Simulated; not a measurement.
**Superlattices: Ga2SbAs by DFT and G0W0**

Wanted: a short ladder of methods on each member of a series (Ga2SbAs; superlattices).

Main program and level: unnamed code; PBEsol, HSE06 and G0W0, plane waves, PAW.

This is a report of a sequence of runs, with most program output left out.

In doubt: masses and optical values from hybrid runs of this build are listed as unsure, which bears on the screening that GW takes from such a start.

## (1) The starting structure

The cell holds 12 atoms: 6 Ga, 3 As and 3 Sb. Cell: a = 4.172 Å, b = 4.172 Å, c = 17.591 Å, α = 90.0°, β = 90.0°, γ = 90.0°. It derives from GaAs. Regions: GaAs, 6 atoms (3 Ga and 3 As); GaSb, 6 atoms (3 Ga and 3 Sb). The structure's axis is c.

The structure was relaxed with PBEsol. Spin-orbit coupling is left out unless a step names it.

## (2) Ga2SbAs, (GaAs)3(GaSb)3 along [001]: PBEsol

The cheap functional maps the bands first; the places of the edges decide which points the dearer methods must see.

This step: DFT, PBEsol, plane waves, PAW; PAW set soft_1.

Input file input.yaml:

```yaml
crystal:
  lattice:
    - [4.1722857486, 0.0, 0.0]
    - [0.0, 4.1722857486, 0.0]
    - [0.0, 0.0, 17.590910825]
  atoms:
    - { symbol: Ga, position: [0.0, 0.0, 0.04332547] }
    - { symbol: As, position: [0.5, 0.0, 0.120706701] }
    - { symbol: Ga, position: [0.5, 0.5, 0.1980980825] }
    - { symbol: As, position: [0.0, 0.5, 0.275258005] }
    - { symbol: Ga, position: [0.0, 0.0, 0.3524179275] }
    - { symbol: As, position: [0.5, 0.0, 0.429809309] }
    - { symbol: Ga, position: [0.5, 0.5, 0.50719054] }
    - { symbol: Sb, position: [0.0, 0.5, 0.5967581986] }
    - { symbol: Ga, position: [0.0, 0.0, 0.6858709068] }
    - { symbol: Sb, position: [0.5, 0.0, 0.775258005] }
    - { symbol: Ga, position: [0.5, 0.5, 0.8646451032] }
    - { symbol: Sb, position: [0.0, 0.5, 0.9537578114] }
kpoints:
  mp_grid: { grid: [6, 6, 2] }
  band_path:
    path:
      - [[0.0, 0.0, 0.0], [0.0, 0.5, 0.0], [0.5, 0.5, 0.0], [0.0, 0.0, 0.0], [0.0, 0.0, 0.5], [0.0, 0.5, 0.5], [0.5, 0.5, 0.5], [0.0, 0.0, 0.5]]
      - [[0.0, 0.5, 0.0], [0.0, 0.5, 0.5]]
      - [[0.5, 0.5, 0.0], [0.5, 0.5, 0.5]]
    npoints: 10
hamiltonian:
  xc: pbesol
  pseudopotentials: { kind: paw, paw: { folder: soft_1 }, xc_functional: pbe }
scf:
  occupations: { method: fermi_dirac, width: 0.02 }
  n_extra_bands: 8
output:
  eigenvalues: true
  forces: true
  stress: true
  write_density: true
  write_potential: true
  elf: true
  volumetric_format: npy
```

Launch:

```bash
> dft run input.yaml --threads 4 --pin off --max-ram 17510MiB --backend cpu --events-out ev --progress --plain --runs-dir out
```

Run time: 65 s. Hardware: 4 threads of Arm Neoverse V1, shared host; peak memory 2 GiB; 4.3 min of CPU time.

Numbers from this step:

| Property | Result |
| --- | --- |
| pressure | 0.03261 GPa |
| filled bands | 84 |
| gap | 0 eV |
| valence top at | Γ |
| conduction bottom at | Γ |
| least direct gap | 0 eV |

At this level the bands touch or overlap.

Electronic bands along the path, in eV, zero at the top of the highest nominally filled band:

```tsv
point	band 81	band 82	band 83	band 84	band 85	band 86	band 87	band 88
Γ	-1.03	-0.14	-0.03	0.00	0.00	0.73	0.83	1.23
halfway	-0.99	-0.98	-0.90	-0.21	0.90	0.97	1.24	1.81
X	-1.79	-0.87	-0.86	-0.84	0.77	1.02	1.04	1.37
halfway	-2.11	-2.07	-2.04	-1.99	1.71	1.73	1.86	2.02
M	-2.78	-2.74	-2.74	-2.66	1.04	1.04	1.10	1.17
halfway	-1.79	-1.78	-1.29	-1.28	1.39	2.32	2.33	2.50
Γ	-1.03	-0.14	-0.03	0.00	0.00	0.73	0.83	1.23
halfway	-0.82	-0.79	-0.07	-0.07	0.57	0.73	0.84	1.26
Z	-0.66	-0.66	-0.16	-0.16	0.71	0.77	1.21	1.32
halfway	-1.06	-0.97	-0.76	-0.26	0.88	1.20	1.29	1.61
R	-1.25	-0.87	-0.86	-0.84	0.26	0.54	1.53	1.87
halfway	-2.25	-2.17	-2.05	-2.04	1.57	1.58	1.76	1.83
A	-2.98	-2.91	-2.86	-2.86	1.39	1.39	1.59	1.60
halfway	-1.64	-1.56	-1.37	-1.29	1.77	2.09	2.09	2.23
Z	-0.66	-0.66	-0.16	-0.16	0.71	0.77	1.21	1.32
jump to X	-1.79	-0.87	-0.86	-0.84	0.77	1.02	1.04	1.37
halfway	-1.46	-0.87	-0.86	-0.84	0.46	0.73	1.34	1.66
R	-1.25	-0.87	-0.86	-0.84	0.26	0.54	1.53	1.87
jump to M	-2.78	-2.74	-2.74	-2.66	1.04	1.04	1.10	1.17
halfway	-2.83	-2.81	-2.81	-2.72	1.17	1.17	1.24	1.29
A	-2.98	-2.91	-2.86	-2.86	1.39	1.39	1.59	1.60
```

## (3) Ga2SbAs, (GaAs)3(GaSb)3 along [001]: HSE06

The screened hybrid is the usual rung above semilocal functionals: a quarter of exact exchange, cut off beyond a few ångström.

This step: DFT, HSE06, plane waves, PAW; PAW set soft_1.

Input file input.yaml:

```yaml
crystal:
  lattice:
    - [4.1722857486, 0.0, 0.0]
    - [0.0, 4.1722857486, 0.0]
    - [0.0, 0.0, 17.590910825]
  atoms:
    - { symbol: Ga, position: [0.0, 0.0, 0.04332547] }
    - { symbol: As, position: [0.5, 0.0, 0.120706701] }
    - { symbol: Ga, position: [0.5, 0.5, 0.1980980825] }
    - { symbol: As, position: [0.0, 0.5, 0.275258005] }
    - { symbol: Ga, position: [0.0, 0.0, 0.3524179275] }
    - { symbol: As, position: [0.5, 0.0, 0.429809309] }
    - { symbol: Ga, position: [0.5, 0.5, 0.50719054] }
    - { symbol: Sb, position: [0.0, 0.5, 0.5967581986] }
    - { symbol: Ga, position: [0.0, 0.0, 0.6858709068] }
    - { symbol: Sb, position: [0.5, 0.0, 0.775258005] }
    - { symbol: Ga, position: [0.5, 0.5, 0.8646451032] }
    - { symbol: Sb, position: [0.0, 0.5, 0.9537578114] }
kpoints:
  mp_grid: { grid: [4, 4, 2] }
hamiltonian:
  xc: hse06
  pseudopotentials: { kind: paw, paw: { folder: soft_1 } }
scf:
  occupations: { method: fermi_dirac, width: 0.03 }
  n_extra_bands: 8
output:
  eigenvalues: true
```

Wall time 2.5 min (4 threads); peak memory 7 GiB; 9.6 min of CPU time.

This step gave:

```yaml
gap: 0.8225 eV
valence_top_at: k = Γ
conduction_bottom_at: k = Γ
least_direct_gap: 0.8225 eV
exact_exchange_fraction: 0.25
```

The gap stands +0.82 eV against PBEsol.

## (4) Ga2SbAs, (GaAs)4(GaSb)4 along [001]: PBEsol

This step: DFT, PBEsol, plane waves, PAW; PAW set soft_1.

Input file input.yaml:

```yaml
crystal:
  lattice:
    - [4.1730177172, 0.0, 0.0]
    - [0.0, 4.1730177172, 0.0]
    - [0.0, 0.0, 23.4442829364]
  atoms:
    - { symbol: Ga, position: [0.0, 0.0, 0.0321689898] }
    - { symbol: As, position: [0.5, 0.0, 0.0902070795] }
    - { symbol: Ga, position: [0.5, 0.5, 0.1482606939] }
    - { symbol: As, position: [0.0, 0.5, 0.2060951749] }
    - { symbol: Ga, position: [0.0, 0.0, 0.2640209053] }
    - { symbol: As, position: [0.5, 0.0, 0.3219466357] }
    - { symbol: Ga, position: [0.5, 0.5, 0.3797811167] }
    - { symbol: As, position: [0.0, 0.5, 0.4378347311] }
    - { symbol: Ga, position: [0.0, 0.0, 0.4958728208] }
    - { symbol: Sb, position: [0.5, 0.0, 0.5630726236] }
    - { symbol: Ga, position: [0.5, 0.5, 0.6299005065] }
    - { symbol: Sb, position: [0.0, 0.5, 0.696993] }
    - { symbol: Ga, position: [0.0, 0.0, 0.7640209053] }
    - { symbol: Sb, position: [0.5, 0.0, 0.8310488106] }
    - { symbol: Ga, position: [0.5, 0.5, 0.8981413041] }
    - { symbol: Sb, position: [0.0, 0.5, 0.964969187] }
kpoints:
  mp_grid: { grid: [6, 6, 2] }
  band_path:
    path:
      - [[0.0, 0.0, 0.0], [0.0, 0.5, 0.0], [0.5, 0.5, 0.0], [0.0, 0.0, 0.0], [0.0, 0.0, 0.5], [0.0, 0.5, 0.5], [0.5, 0.5, 0.5], [0.0, 0.0, 0.5]]
      - [[0.0, 0.5, 0.0], [0.0, 0.5, 0.5]]
      - [[0.5, 0.5, 0.0], [0.5, 0.5, 0.5]]
    npoints: 10
hamiltonian:
  xc: pbesol
  pseudopotentials: { kind: paw, paw: { folder: soft_1 }, xc_functional: pbe }
scf:
  occupations: { method: fermi_dirac, width: 0.02 }
  n_extra_bands: 9
output:
  eigenvalues: true
  forces: true
  stress: true
  write_density: true
  write_potential: true
  elf: true
  volumetric_format: npy
```

It took 2.3 min on 4 threads; peak memory 3.2 GiB.

Numbers from this step:

```
pressure             : 0.03009 GPa
gap                  : 0 eV
valence top at       : Γ
conduction bottom at : Γ
least direct gap     : 0 eV
```

At this level the bands touch or overlap.

The electronic bands at the labelled points (eV, zero at the top of the highest nominally filled band):

```tsv
point	band 109	band 110	band 111	band 112	band 113	band 114	band 115	band 116
Γ	-0.71	-0.18	-0.05	0.00	0.00	0.66	0.68	1.05
halfway	-0.85	-0.84	-0.68	-0.20	0.75	0.82	1.22	1.36
X	-0.91	-0.91	-0.88	-0.88	0.34	0.36	1.39	1.39
halfway	-2.15	-2.14	-2.08	-2.06	1.58	1.59	1.61	1.61
M	-2.77	-2.76	-2.75	-2.75	0.97	0.98	1.10	1.10
halfway	-1.49	-1.47	-1.37	-1.33	1.33	2.05	2.06	2.40
Γ	-0.71	-0.18	-0.05	0.00	0.00	0.66	0.68	1.05
halfway	-0.60	-0.60	-0.03	-0.03	0.40	0.67	0.69	1.04
Z	-0.52	-0.52	-0.06	-0.06	0.63	0.68	0.85	0.91
halfway	-1.18	-1.16	-0.63	-0.21	0.95	1.10	1.16	1.21
R	-0.91	-0.91	-0.88	-0.88	0.60	0.67	0.90	0.95
halfway	-2.11	-2.11	-2.05	-2.04	1.61	1.62	1.75	1.75
A	-2.91	-2.89	-2.82	-2.82	1.12	1.13	1.34	1.34
halfway	-1.74	-1.66	-1.31	-1.26	1.51	1.89	2.17	2.18
Z	-0.52	-0.52	-0.06	-0.06	0.63	0.68	0.85	0.91
jump to X	-0.91	-0.91	-0.88	-0.88	0.34	0.36	1.39	1.39
halfway	-0.91	-0.91	-0.88	-0.88	0.44	0.48	1.14	1.15
R	-0.91	-0.91	-0.88	-0.88	0.60	0.67	0.90	0.95
jump to M	-2.77	-2.76	-2.75	-2.75	0.97	0.98	1.10	1.10
halfway	-2.81	-2.80	-2.77	-2.77	1.03	1.04	1.17	1.17
A	-2.91	-2.89	-2.82	-2.82	1.12	1.13	1.34	1.34
```

The cell holds 16 atoms: 8 Ga, 4 As and 4 Sb. Its edges and angles: a = 4.173 Å, b = 4.173 Å, c = 23.444 Å, α = 90.0°, β = 90.0°, γ = 90.0°. It derives from GaAs. Regions: GaAs, 8 atoms (4 Ga and 4 As); GaSb, 8 atoms (4 Ga and 4 Sb). The structure's axis is c.

The structure was relaxed with PBEsol.

## (5) Ga2SbAs, (GaAs)4(GaSb)4 along [001]: G0W0

G0W0 replaces the xc potential by the self-energy, built once from these orbitals. Only a window of levels is corrected, while the sums run over the empty bands that the input names. This step takes PAW set soft_1 files.

This step: G0W0 on HSE06, plane waves, PAW; PAW set soft_1.

Changes to input.yaml since step 4:

```diff
@@ -23,22 +23,13 @@
 kpoints:
-  mp_grid: { grid: [6, 6, 2] }
-  band_path:
-    path:
-      - [[0.0, 0.0, 0.0], [0.0, 0.5, 0.0], [0.5, 0.5, 0.0], [0.0, 0.0, 0.0], [0.0, 0.0, 0.5], [0.0, 0.5, 0.5], [0.5, 0.5, 0.5], [0.0, 0.0, 0.5]]
-      - [[0.0, 0.5, 0.0], [0.0, 0.5, 0.5]]
-      - [[0.5, 0.5, 0.0], [0.5, 0.5, 0.5]]
-    npoints: 10
+  mp_grid: { grid: [4, 4, 1] }
 hamiltonian:
-  xc: pbesol
-  pseudopotentials: { kind: paw, paw: { folder: soft_1 }, xc_functional: pbe }
+  xc: hse06
+  pseudopotentials: { kind: paw, paw: { folder: soft_1 } }
 scf:
-  occupations: { method: fermi_dirac, width: 0.02 }
-  n_extra_bands: 9
-output:
-  eigenvalues: true
-  forces: true
-  stress: true
-  write_density: true
-  write_potential: true
-  elf: true
-  volumetric_format: npy
+  occupations: { method: fixed }
+gw:
+  n_empty_bands: 234
+  ecut_chi: 40
+  qp_bands: [v4, c4]
+  qp_kpoints: band_edges
+  screening: { model: contour_deformation }
```

It took 14 min on 4 threads; peak memory 8.9 GiB; 55 min of CPU time.

Numbers from this step:

```
bands summed                                 : 346
RPA ε∞ on this mesh (eigenvalues)            : 20.35, 26.46, 26.46
plane waves in the screening matrix          : 221
G0W0 gap on the mesh                         : 1.056 eV
k of the valence top                         : 0, 0, 0
k of the conduction bottom                   : 0, 0, 0
starting gap on the mesh                     : 0.7905 eV
least direct G0W0 gap on the computed points : 1.056 eV
```

The gap on the mesh goes from 0.79 eV to 1.06 eV, a correction of +0.27 eV, though a band edge has moved to another state.

## (6) Ga2SbAs, (GaAs)4(GaSb)4 along [001]: HSE06

This step: DFT, HSE06, plane waves, PAW; PAW set soft_1.

Changes to input.yaml since step 5:

```diff
@@ -28,8 +28,5 @@
 scf:
-  occupations: { method: fixed }
-gw:
-  n_empty_bands: 234
-  ecut_chi: 40
-  qp_bands: [v4, c4]
-  qp_kpoints: band_edges
-  screening: { model: contour_deformation }
+  occupations: { method: fermi_dirac, width: 0.03 }
+  n_extra_bands: 9
+output:
+  eigenvalues: true
```

Wall time 2.9 min (4 threads); peak memory 5.8 GiB; 11 min of CPU time.

This step gave:

```
gap                  : 0.7905 eV
valence top at       : k = Γ
conduction bottom at : k = Γ
least direct gap     : 0.7905 eV
```

The gap stands +0.79 eV against PBEsol.

## (7) The series together

Gaps in eV; G0W0 is the gap on the mesh, lowered by the amount that the mesh misses the start's edges, a rough step that assumes the same correction there; * marks bindings not settled in the k mesh.

```tsv
member	atoms	space group	PBEsol	HSE06	spin-orbit change	G0W0	exciton binding	GW time
Ga2SbAs, (GaAs)3(GaSb)3 along [001]	12	P-4m2	0.00	0.82	-	-	-	-
Ga2SbAs, (GaAs)4(GaSb)4 along [001]	16	P-4m2	0.00	0.79	-	1.06	-	14 min
```

## (8) What came out

* Ga2SbAs, (GaAs)3(GaSb)3 along [001]: PBEsol 0.00, HSE06 0.82 eV
* Ga2SbAs, (GaAs)4(GaSb)4 along [001]: PBEsol 0.00, HSE06 0.79, G0W0 1.06 eV

What this shows: No sound G0W0 result stands for (GaAs)3(GaSb)3 along [001]: the run was not made, did not end or was set aside. The structures are generated and relaxed with symmetry kept; the mixed members are model cells. Bands and cutoff are finite, so the gap is not at the basis limit. The miss can reach some tenths of an eV and take either sign; the mesh is an error of its own. The 4×4×1 mesh is coarse for this cell (its supercell is 17 Å along the shortest edge). The RPA ε∞ on it, from the HSE06 start, is 20.35 and 26.46; such meshes misread the long-range screening, most where the gap is narrow. The many-body steps are scalar-relativistic: spin-orbit coupling is not in them.

[Paths, hosts, dates, memory and timing lines, banners, echoed tables and standing remarks are left out of the program output.]

[Logs are printed without paths, hosts, clocks, repeated set-up lines and the standing remarks that a program may print on its own settings, such as how far it seeks lower states.]

[Runs of the session that timed out or met a known fault of the program may be left out.]

[Cells called generated may have been cut or substituted from an entry of the Crystallography Open Database or the Materials Project.]

[Hosts, paths, dates, database ids (printed as entryN), source tags and the programs' standing remarks are cut or masked in the printed files.]
